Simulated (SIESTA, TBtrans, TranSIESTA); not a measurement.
# Green-function transport: 11 atomic layers of Ge(001), Ge-terminated, between Pd(100) leads (relaxed at zero bias, lead layers held), part 4 of 4

Which level of theory is enough for the transmission of 11 atomic layers of Ge(001), Ge-terminated, between Pd(100) leads (relaxed at zero bias, lead layers held)? The current runs along the third cell vector; the first and last atoms are layers of the leads.

SIESTA 5.4.2, TranSIESTA 5.4.2 and TBtrans 5.4.2; PBE, numerical atomic orbitals (DZP), PseudoDojo norm-conserving files converted to PSML; other levels are named step by step (the session's first sound run).

So far, conductance (G₀): step 6 (T(E) at 0 V) 0.176; step 8 (case basis SZP, periodic cell) 0.165. Also open channels of the lead: step 6 3.16.

In doubt: a PseudoDojo file used here is known to give poor structures and forces (steps 11, 12), which bears on pressures, cells, forces and phonons.

## (10) T(E) at 0 V (run 2)

This step: LDA, numerical atomic orbitals (DZP), PseudoDojo norm-conserving files converted to PSML; Hamiltonian of the periodic cell between leads' self-energies (TBtrans 5.4.2).

Input file TBT.fdf:

```
TS.Voltage 0 eV
TBT.HS DEV.TSHS
%block TBT.k
  14 0 0 0.0
  0 14 0 0.0
  0 0 1 0.0
%endblock TBT.k
%block TBT.Contour.line
  from -0.62 eV to 0.62 eV
  delta 0.04 eV
  method mid-rule
%endblock TBT.Contour.line
TBT.T.Bulk true
TBT.DOS.Gf true
TBT.T.Eig 0
TBT.Elecs.Eta 0.0001 eV
%include DEV.fdf
```

Run with:

```sh
OMP_NUM_THREADS=1 mpirun -n 4 tbtrans TBT.fdf > lda.tbt0.out
```

Log:

```text
[set-up: chosen lines alone; mixer, timer, moment and ruler lines and repeats of a warning are left out throughout]
                           *  WELCOME TO TBtrans  *
reinit: Reading from file TBT.fdf
reinit: System Label: DEV
tbt: Number of transport k-points = 100
tbt: Electronic temperature (reference)             =  300.0000 K
tbt: No applied bias
tbt:           >> Electrodes <<
tbt: >> Left
tbt:   Chemical shift                               =    0.000000 eV
tbt:   Electronic temperature                       =  300.000000 K
[...]
tbt:   Electronic temperature                       =  300.000000 K
tbt:   Electrode self-energy imaginary Eta          =  0.1000E-03 eV
ts:              >> TBtrans contour <<
 Left principal cell is perfect!
 Right principal cell is perfect!
Region (21): [A]-device
  [ 9 -- 29 ]
  [ 1 -- 8 ]
  [ 9 -- 14 ]
  [ 30 -- 37 ]
  [ 23 -- 29 ]
Region (5): [TRI] device region
tbt: [memory] sum of electrode and sparse: 16.264 MB
tbt: Estimated file size of DEV.TBT.nc: 8.229 MB
[...]
Currents (ensure entire Fermi function window):
Left -> Right, V [V] / I [A]:  0.00000     V /  0.00000     A
Left -> Right, V [V] / P [W]:  0.00000     V /  0.00000     W
```

The job ended after 5.3 min (4 MPI ranks of Arm Neoverse V1, shared host; peak memory 0.25 GiB).

One spin. Transmission against energy, zero at the Fermi level:

| energy (eV) | transmission |
| --- | --- |
| -0.600 | 0.221 |
| -0.560 | 0.227 |
| -0.480 | 0.197 |
| -0.440 | 0.205 |
| -0.360 | 0.231 |
| -0.320 | 0.210 |
| -0.280 | 0.235 |
| -0.240 | 0.212 |
| -0.200 | 0.210 |
| -0.160 | 0.201 |
| -0.080 | 0.223 |
| -0.040 | 0.212 |
| 0.000 | 0.207 |
| 0.040 | 0.184 |
| 0.080 | 0.188 |
| 0.160 | 0.135 |
| 0.200 | 0.0910 |
| 0.240 | 0.0988 |
| 0.320 | 0.0961 |
| 0.360 | 0.102 |
| 0.440 | 0.109 |
| 0.480 | 0.124 |
| 0.520 | 0.136 |
| 0.560 | 0.135 |
| 0.600 | 0.125 |

The conductance is 0.202 G0, 15 % over that of the case periodic cell. The layers next to the electrodes carry up to 15 times the density of states of their neighbours, as a mean over the energy window, which a clean join to the bulk electrodes would not give, so these densities of states aren't the junction's own. In two junctions of this kind that were run again with their own Hamiltonian in the electrode layers, the excess vanished and the conductance moved by 4 and 5 % (one of them with a smaller broadening too); single k-points can move more. Per area that is a resistance of 0.00994 Ω µm², or 9.33 fΩ m² once the contact resistance of the lead's 3.318 channels (thermal mean) is taken off.

## (11) The junction at zero bias

This step: PBE, numerical atomic orbitals (DZP), PseudoDojo norm-conserving files converted to PSML; periodic run of the junction (SIESTA 5.4.2).

 The transverse mesh named in this case acts in the transmission step alone.

Input file DEV.fdf:

```
SystemLabel DEV
NumberOfAtoms 37
NumberOfSpecies 2
%block ChemicalSpeciesLabel
  1 46 Pd
  2 32 Ge
%endblock ChemicalSpeciesLabel
LatticeConstant 1.0 Ang
%block LatticeVectors
  3.940000 0.000000 0.000000
  0.000000 3.940000 0.000000
  0.000000 0.000000 42.067438
%endblock LatticeVectors
AtomicCoordinatesFormat Ang
%block AtomicCoordinatesAndAtomicSpecies
  0.000000 0.000000 0.985000 1
  1.970000 1.970000 0.985000 1
  1.970000 0.000000 2.955000 1
  0.000000 1.970000 2.955000 1
  0.000000 0.000000 4.925000 1
  1.970000 1.970000 4.925000 1
  1.970000 0.000000 6.895000 1
  0.000000 1.970000 6.895000 1
  0.000000 -0.000000 8.883955 1
  1.970000 1.970000 8.860798 1
  1.970000 0.000000 10.833000 1
  0.000000 1.970000 10.911471 1
  -0.000000 0.000000 12.451842 2
  1.970000 -0.000000 14.116220 2
  1.970000 1.970000 15.603655 2
  -0.000000 1.970000 17.106105 2
  -0.000000 -0.000000 18.575736 2
  1.970000 0.000000 20.048583 2
  1.970000 1.970000 21.521584 2
  0.000000 1.970000 22.991274 2
  -0.000000 0.000000 24.494014 2
  1.970000 0.000000 25.982115 2
  1.970000 1.970000 27.645747 2
  1.970000 0.000000 29.266254 1
  -0.000000 1.970000 29.187688 1
  0.000000 0.000000 31.239906 1
  1.970000 1.970000 31.216229 1
  1.970000 0.000000 33.196864 1
  -0.000000 1.970000 33.211734 1
  0.000000 0.000000 35.172438 1
  1.970000 1.970000 35.172438 1
  1.970000 0.000000 37.142438 1
  0.000000 1.970000 37.142438 1
  0.000000 0.000000 39.112438 1
  1.970000 1.970000 39.112438 1
  1.970000 0.000000 41.082438 1
  0.000000 1.970000 41.082438 1
%endblock AtomicCoordinatesAndAtomicSpecies
XC.Functional GGA
XC.Authors PBE
PAO.BasisSize DZP
PAO.EnergyShift 0.01 Ry
PAO.SplitNorm 0.15
Mesh.Cutoff 300 Ry
ElectronicTemperature 300 K
Spin non-polarized
MaxSCFIterations 200
SCF.MustConverge true
SCF.DM.Tolerance 0.0001
SCF.H.Tolerance 0.001 eV
SCF.Mixer.Method Pulay
SCF.Mixer.Weight 0.05
SCF.Mixer.History 10
WriteMullikenPop 1
%block kgrid.MonkhorstPack
  8 0 0 0.0
  0 8 0 0.0
  0 0 2 0.0
%endblock kgrid.MonkhorstPack
%block TS.Elecs
  Left
  Right
%endblock TS.Elecs
%block TS.Elec.Left
  HS ELEC.TSHS
  DM-init bulk
  chemical-potential Left
  semi-inf-direction -A3
  electrode-position 1
  bulk true
  Eta 0.0001 eV
  Out-of-core false
  tbt.Out-of-core false
%endblock TS.Elec.Left
%block TS.Elec.Right
  HS ELEC.TSHS
  DM-init bulk
  chemical-potential Right
  semi-inf-direction +A3
  electrode-position end -1
  bulk true
  Eta 0.0001 eV
  Out-of-core false
  tbt.Out-of-core false
%endblock TS.Elec.Right
%block TS.ChemPots
  Left
  Right
%endblock TS.ChemPots
%block TS.ChemPot.Left
  mu V/2
  contour.eq
    begin
      C-Left
      T-Left
    end
%endblock TS.ChemPot.Left
%block TS.Contour.C-Left
  part circle
  from -110.0 eV + V/2 to -10 kT + V/2
  points 40
  method g-legendre
%endblock TS.Contour.C-Left
%block TS.Contour.T-Left
  part tail
  from prev to inf
  points 10
  method g-fermi
%endblock TS.Contour.T-Left
%block TS.ChemPot.Right
  mu -V/2
  contour.eq
    begin
      C-Right
      T-Right
    end
%endblock TS.ChemPot.Right
%block TS.Contour.C-Right
  part circle
  from -110.0 eV - V/2 to -10 kT - V/2
  points 40
  method g-legendre
%endblock TS.Contour.C-Right
%block TS.Contour.T-Right
  part tail
  from prev to inf
  points 10
  method g-fermi
%endblock TS.Contour.T-Right
TS.Elecs.Neglect.Principal true
TS.Contours.Eq.Pole 2.5 eV
%block TS.Contours.nEq
  neq
%endblock TS.Contours.nEq
%block TS.Contour.nEq.neq
  part line
  from -|V|/2 - 5 kT to |V|/2 + 5 kT
  delta 0.02 eV
  method mid-rule
%endblock TS.Contour.nEq.neq
Diag.ParallelOverK true
SaveElectrostaticPotential true
DM.UseSaveDM true
SolutionMethod diagon
TS.HS.Save true
```

Run with:

```sh
OMP_NUM_THREADS=1 mpirun -n 4 siesta DEV.fdf > dense.scf0.out
```

Log:

```text
[...]
initatomlists: Number of atoms, orbitals, and projectors:     37   692   666
siesta: k-grid: Number of k-points = 77
Attempting to read DM from file... Failed...
InitMesh: MESH = 48 x 48 x 450 = 1036800
[...]
iscf     Eharris(eV)        E_KS(eV)     FreeEng(eV)     dDmax    Ef(eV) dHmax(eV)
[...]
scf:   30  -122555.818714  -122555.818722  -122555.947839  0.000070 -4.878162  0.001732
   scf:   31  -122555.818716  -122555.818719  -122555.947840  0.000036 -4.878130  0.001291
   scf:   32  -122555.818715  -122555.818717  -122555.947840  0.000043 -4.878103  0.001041
   scf:   33  -122555.818718  -122555.818718  -122555.947840  0.000037 -4.878079  0.000958
[...]
SCF Convergence by DM+H criterion
max |DM_out - DM_in|         :     0.0000369692
max |H_out - H_in|      (eV) :     0.0009577887
SCF cycle converged after 33 iterations
siesta:         Total = -122555.818718
siesta:         Fermi =      -4.878079
Job completed
```

Run time: 16 min. Hardware: 4 MPI ranks; peak memory 1.7 GiB.

Counted from each run's Fermi level, the end layer's on-site energies lie 0.011 eV from those of the bulk electrode, a small step on average.

## (12) T(E) at 0 V (run 3)

This step: PBE, numerical atomic orbitals (DZP), PseudoDojo norm-conserving files converted to PSML; Hamiltonian of the periodic cell between leads' self-energies (TBtrans 5.4.2).

TBT.fdf, as its differences from that of step 10:

```diff
@@ -3,4 +3,4 @@
 %block TBT.k
-  14 0 0 0.0
-  0 14 0 0.0
+  28 0 0 0.0
+  0 28 0 0.0
   0 0 1 0.0
```

Run with:

```sh
OMP_NUM_THREADS=1 mpirun -n 4 tbtrans TBT.fdf > dense.tbt0.out
```

Log:

```text
[set-up: chosen lines alone; mixer, timer, moment and ruler lines and repeats of a warning are left out throughout]
                           *  WELCOME TO TBtrans  *
reinit: Reading from file TBT.fdf
reinit: System Label: DEV
tbt: Number of transport k-points = 394
tbt: Electronic temperature (reference)             =  300.0000 K
tbt: No applied bias
tbt:           >> Electrodes <<
tbt: >> Left
tbt:   Chemical shift                               =    0.000000 eV
tbt:   Electronic temperature                       =  300.000000 K
[...]
tbt:   Electronic temperature                       =  300.000000 K
tbt:   Electrode self-energy imaginary Eta          =  0.1000E-03 eV
ts:              >> TBtrans contour <<
 Left principal cell is perfect!
 Right principal cell is perfect!
Region (21): [A]-device
  [ 9 -- 29 ]
  [ 1 -- 8 ]
  [ 9 -- 14 ]
  [ 30 -- 37 ]
  [ 23 -- 29 ]
Region (5): [TRI] device region
tbt: [memory] sum of electrode and sparse: 16.700 MB
tbt: Estimated file size of DEV.TBT.nc: 32.401 MB
[...]
Currents (ensure entire Fermi function window):
Left -> Right, V [V] / I [A]:  0.00000     V /  0.00000     A
Left -> Right, V [V] / P [W]:  0.00000     V /  0.00000     W
```

The job ended after 21 min (4 MPI ranks; peak memory 0.25 GiB).

One spin. Transmission against energy, zero at the Fermi level:

| energy (eV) | transmission |
| --- | --- |
| -0.600 | 0.219 |
| -0.560 | 0.210 |
| -0.520 | 0.208 |
| -0.480 | 0.215 |
| -0.440 | 0.218 |
| -0.400 | 0.210 |
| -0.360 | 0.218 |
| -0.320 | 0.206 |
| -0.280 | 0.213 |
| -0.240 | 0.204 |
| -0.200 | 0.209 |
| -0.160 | 0.195 |
| -0.120 | 0.199 |
| -0.080 | 0.187 |
| -0.040 | 0.169 |
| 0.000 | 0.155 |
| 0.040 | 0.142 |
| 0.080 | 0.141 |
| 0.120 | 0.132 |
| 0.160 | 0.120 |
| 0.200 | 0.110 |
| 0.240 | 0.0982 |
| 0.280 | 0.114 |
| 0.320 | 0.0891 |
| 0.360 | 0.0751 |
| 0.400 | 0.0773 |
| 0.440 | 0.0900 |
| 0.480 | 0.0941 |
| 0.520 | 0.0982 |
| 0.560 | 0.105 |
| 0.600 | 0.112 |

The conductance is 0.157 G0, 11 % under that of the case periodic cell. The thermopower is positive, since T(E) falls through the Fermi level. The layers next to the electrodes carry up to 21 times the density of states of their neighbours, as a mean over the energy window, which a clean join to the bulk electrodes would not give, so these densities of states aren't the junction's own. In two junctions of this kind that were run again with their own Hamiltonian in the electrode layers, the excess vanished and the conductance moved by 4 and 5 % (one of them with a smaller broadening too); single k-points can move more. By hand: Mott's formula S = −(π²k²T/3e) d ln T/dE has the factor 7.33 µV/K × eV at 300 K; T(−0.05 eV) = 0.1736 and T(+0.05 eV) = 0.1413 give a slope of -2.06 per eV and S ≈ 15.1 µV/K, against 13.8 from the full integral. Per area that is a resistance of 0.0128 Ω µm².

## (13) The ladder of levels

This step: transmission of one junction over levels of basis, functional and code, with cost (SIESTA post-processed).

The levels are set side by side. They share one geometry, unless a row names other leads, so they differ by the settings that each row names.

Times from shared hosts; unsound rungs are left out. Ladder, by row:

| level | program | T at E_F, sum over listed spins | conductance (G0) | r.m.s. of T(E) from the first row | core-minutes, all zero-bias steps |
| --- | --- | --- | --- | --- | --- |
| periodic cell | TBtrans | 0.1796 | 0.1757 | 0 | 84.53 |
| basis SZP, periodic cell | TBtrans | 0.167 | 0.1651 | 0.01339 | 35.55 |
| functional LDA, periodic cell | TBtrans | 0.207 | 0.2016 | 0.01979 | 82.91 |
| periodic cell, transverse k mesh 28×28 | TBtrans | 0.1554 | 0.1569 | 0.01394 | 146.9 |

1e-10 stands for smaller values and for energies where a level's lead has no channel. The transmission by energy, zero at the Fermi level:

| energy (eV) | periodic cell | basis SZP, periodic cell | functional LDA, periodic cell | periodic cell, transverse k mesh … |
| --- | --- | --- | --- | --- |
| -0.600 | 0.214 | 0.199 | 0.221 | 0.219 |
| -0.520 | 0.200 | 0.188 | 0.220 | 0.208 |
| -0.440 | 0.206 | 0.197 | 0.205 | 0.218 |
| -0.360 | 0.197 | 0.194 | 0.231 | 0.218 |
| -0.280 | 0.214 | 0.202 | 0.235 | 0.213 |
| -0.240 | 0.190 | 0.186 | 0.212 | 0.204 |
| -0.160 | 0.186 | 0.179 | 0.201 | 0.195 |
| -0.080 | 0.206 | 0.178 | 0.223 | 0.187 |
| 0.000 | 0.180 | 0.167 | 0.207 | 0.155 |
| 0.080 | 0.163 | 0.153 | 0.188 | 0.141 |
| 0.160 | 0.127 | 0.106 | 0.135 | 0.120 |
| 0.240 | 0.0872 | 0.0939 | 0.0988 | 0.0982 |
| 0.360 | 0.0748 | 0.0702 | 0.102 | 0.0751 |
| 0.440 | 0.0761 | 0.0784 | 0.109 | 0.0900 |
| 0.520 | 0.103 | 0.0889 | 0.136 | 0.0982 |
| 0.600 | 0.116 | 0.0883 | 0.125 | 0.112 |

## (14) Outcome

| Quantity | Value |
| --- | --- |
| conductance, periodic cell | 0.176 G₀ |
| conductance, basis SZP, periodic cell | 0.165 G₀ |
| conductance, functional LDA, periodic cell | 0.202 G₀ |
| conductance, periodic cell, transverse k mesh 28×28 | 0.157 G₀ |
| largest force component left on a free atom in the relaxation shown, at its settings | 0.0632 eV/Å |

What this shows: The conductance is 0.176 G0 by periodic cell and spans 0.157 (periodic cell, transverse k mesh 28×28) to 0.202 G0 (functional LDA, periodic cell) over the 4 levels of the ladder counted here; side tests aren't counted. So the choice matters moderately. In the case periodic cell the junction passes 5.5 % of what the lead's channels allow. Among rungs that give a conductance the cost spans 36 to 147 core-minutes on shared hosts, where costs within about 30 % count as alike and the number of cycles enters too; among the ladder's rungs the cheapest within 10 % of the conductance by periodic cell is basis SZP, periodic cell, a match at the Fermi level that need not hold over the whole curve. In the case periodic cell T(E) doesn't run one way near the Fermi level; it lies from 0.16 to 0.21 within 0.08 eV. T(E) is not on one transverse mesh throughout (14×14 and 28×28), so differences between cases hold the meshes' errors too. The join to the bulk electrodes is poor in 3 of the transmission runs shown, as the density of states beside them shows, so differences of a few per cent between cases aren't significant. The barrier is strained to the lead's lattice, with one termination and registry; semilocal functionals give it too small a gap. Of the session's 16 records, 4 are not shown: repeated electrode runs and relaxations, cycles of the same form as earlier ones, some side tests of settings, or summaries that rest on unsound runs.

[Logs are printed without paths, hosts, clocks, repeated set-up lines and the standing remarks that a program may print on its own settings, such as how far it seeks lower states.]

[Hosts, paths, dates, database ids (printed as entryN), source tags and the programs' standing remarks are cut or masked in the printed files.]

[The hand estimate by Mott's formula is printed only where it lies within 25 % of the full integral.]
